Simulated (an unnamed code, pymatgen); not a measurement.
# Powder indexing, worked

The list is the powder pattern of one crystalline phase, taken with neutrons of λ = 1.909 Å. It contains Pb, Tl and As.

The pattern is calculated, not measured: kinematic powder neutron diffraction, constant wavelength, bound coherent scattering lengths of natural elements, Lorentz factor 1/(sin² θ cos θ), nuclear scattering alone (pymatgen; isotropic B of 0.57 Å² (Pb), 0.45 Å² (Tl) and 0.7 Å² (As)). Listed are lines of intensity 0.5 or more between 10° and 150°.

```
 2θ (°)   d (Å)      I
 19.535  5.6264   10.3
 27.763  3.9785    7.1
 34.176  3.2484   83.3
 39.668  2.8132   96.7
 44.586  2.5162    8.3
 49.108  2.2970    4.9
 57.349  1.9892  100.0
 61.186  1.8755    5.9
 64.887  1.7792    3.1
 68.479  1.6964   74.0
 71.984  1.6242   46.5
 75.421  1.5605    3.4
 78.804  1.5037    4.6
 85.467  1.4066   27.8
 88.769  1.3646    5.4
 92.068  1.3262    2.9
 95.373  1.2908   49.3
 98.696  1.2581   96.8
102.050  1.2278    4.7
105.445  1.1996    1.8
112.423  1.1485   91.2
116.040  1.1253    2.8
119.773  1.1034    5.2
123.650  1.0828   61.9
132.008  1.0448    7.1
136.619  1.0272    3.9
147.343  0.9946   63.0
```

**Task.** Index the lines, give the cell and say what the absences tell of the space group.

Take 1/d² = (2 sin θ/λ)² for each line. The values are whole multiples N of one number, 0.031589 Å⁻², so the metric is cubic with N = h² + k² + l².

| 2θ (°) | 1/d² (Å⁻²) | N | hkl | a = d√N (Å) |
| --- | --- | --- | --- | --- |
| 19.535 | 0.03159 | 1 | 100 | 5.6263 |
| 27.763 | 0.06318 | 2 | 110 | 5.6264 |
| 34.176 | 0.09477 | 3 | 111 | 5.6263 |
| 39.668 | 0.12636 | 4 | 200 | 5.6264 |
| 44.586 | 0.15795 | 5 | 210 | 5.6264 |
| 49.108 | 0.18954 | 6 | 211 | 5.6264 |
| 57.349 | 0.25271 | 8 | 220 | 5.6264 |
| 61.186 | 0.28430 | 9 | 221, 300 | 5.6264 |
| 64.887 | 0.31589 | 10 | 310 | 5.6264 |
| 68.479 | 0.34748 | 11 | 311 | 5.6264 |
| 71.984 | 0.37907 | 12 | 222 | 5.6264 |
| 75.421 | 0.41066 | 13 | 320 | 5.6264 |
| 78.804 | 0.44225 | 14 | 321 | 5.6264 |
| 85.467 | 0.50543 | 16 | 400 | 5.6264 |

(The table shows the first 14 lines; the rest index alike.) Cell: a = 5.6264 Å; volume 178.1 Å³.

In the true structure no condition holds for general hkl: the lattice is primitive. The space group sets no further condition on zones or rows. Absences alone leave P23, Pm-3, P432, P-43m and Pm-3m; intensities must choose among them.

The lines alone don't give the cell's content. In the model, 1 formula unit of TlAsPb3 fills the cell, 35.6 Å³ a site, density 8.40 g/cm³.

The structure behind the pattern is TlAsPb3 in Pm-3m (no. 221):

| site | atom | x | y | z |
| --- | --- | --- | --- | --- |
| 3c | Pb | 0 | 1/2 | 1/2 |
| 1a | Tl | 0 | 0 | 0 |
| 1b | As | 1/2 | 1/2 | 1/2 |

A made-up structure: cell and coordinates come from a r2SCAN relaxation of a made-up starting structure.

Run times and hardware (TlAsPb3), all on 4 threads of Arm Neoverse V2, shared host:

| program | run | level | atoms | k-mesh | cutoff | wall time |
| --- | --- | --- | --- | --- | --- | --- |
| pymatgen | neutron powder pattern | – | – | – | – | 1.2 s |
| unnamed code | cell relaxation | r2SCAN | 5 | 6×6×6 | 500 eV | 27 s |

[Logs are printed without paths, hosts, clocks, repeated set-up lines and the standing remarks that a program may print on its own settings, such as how far it seeks lower states.]

[A formula made up here can match a known compound.]
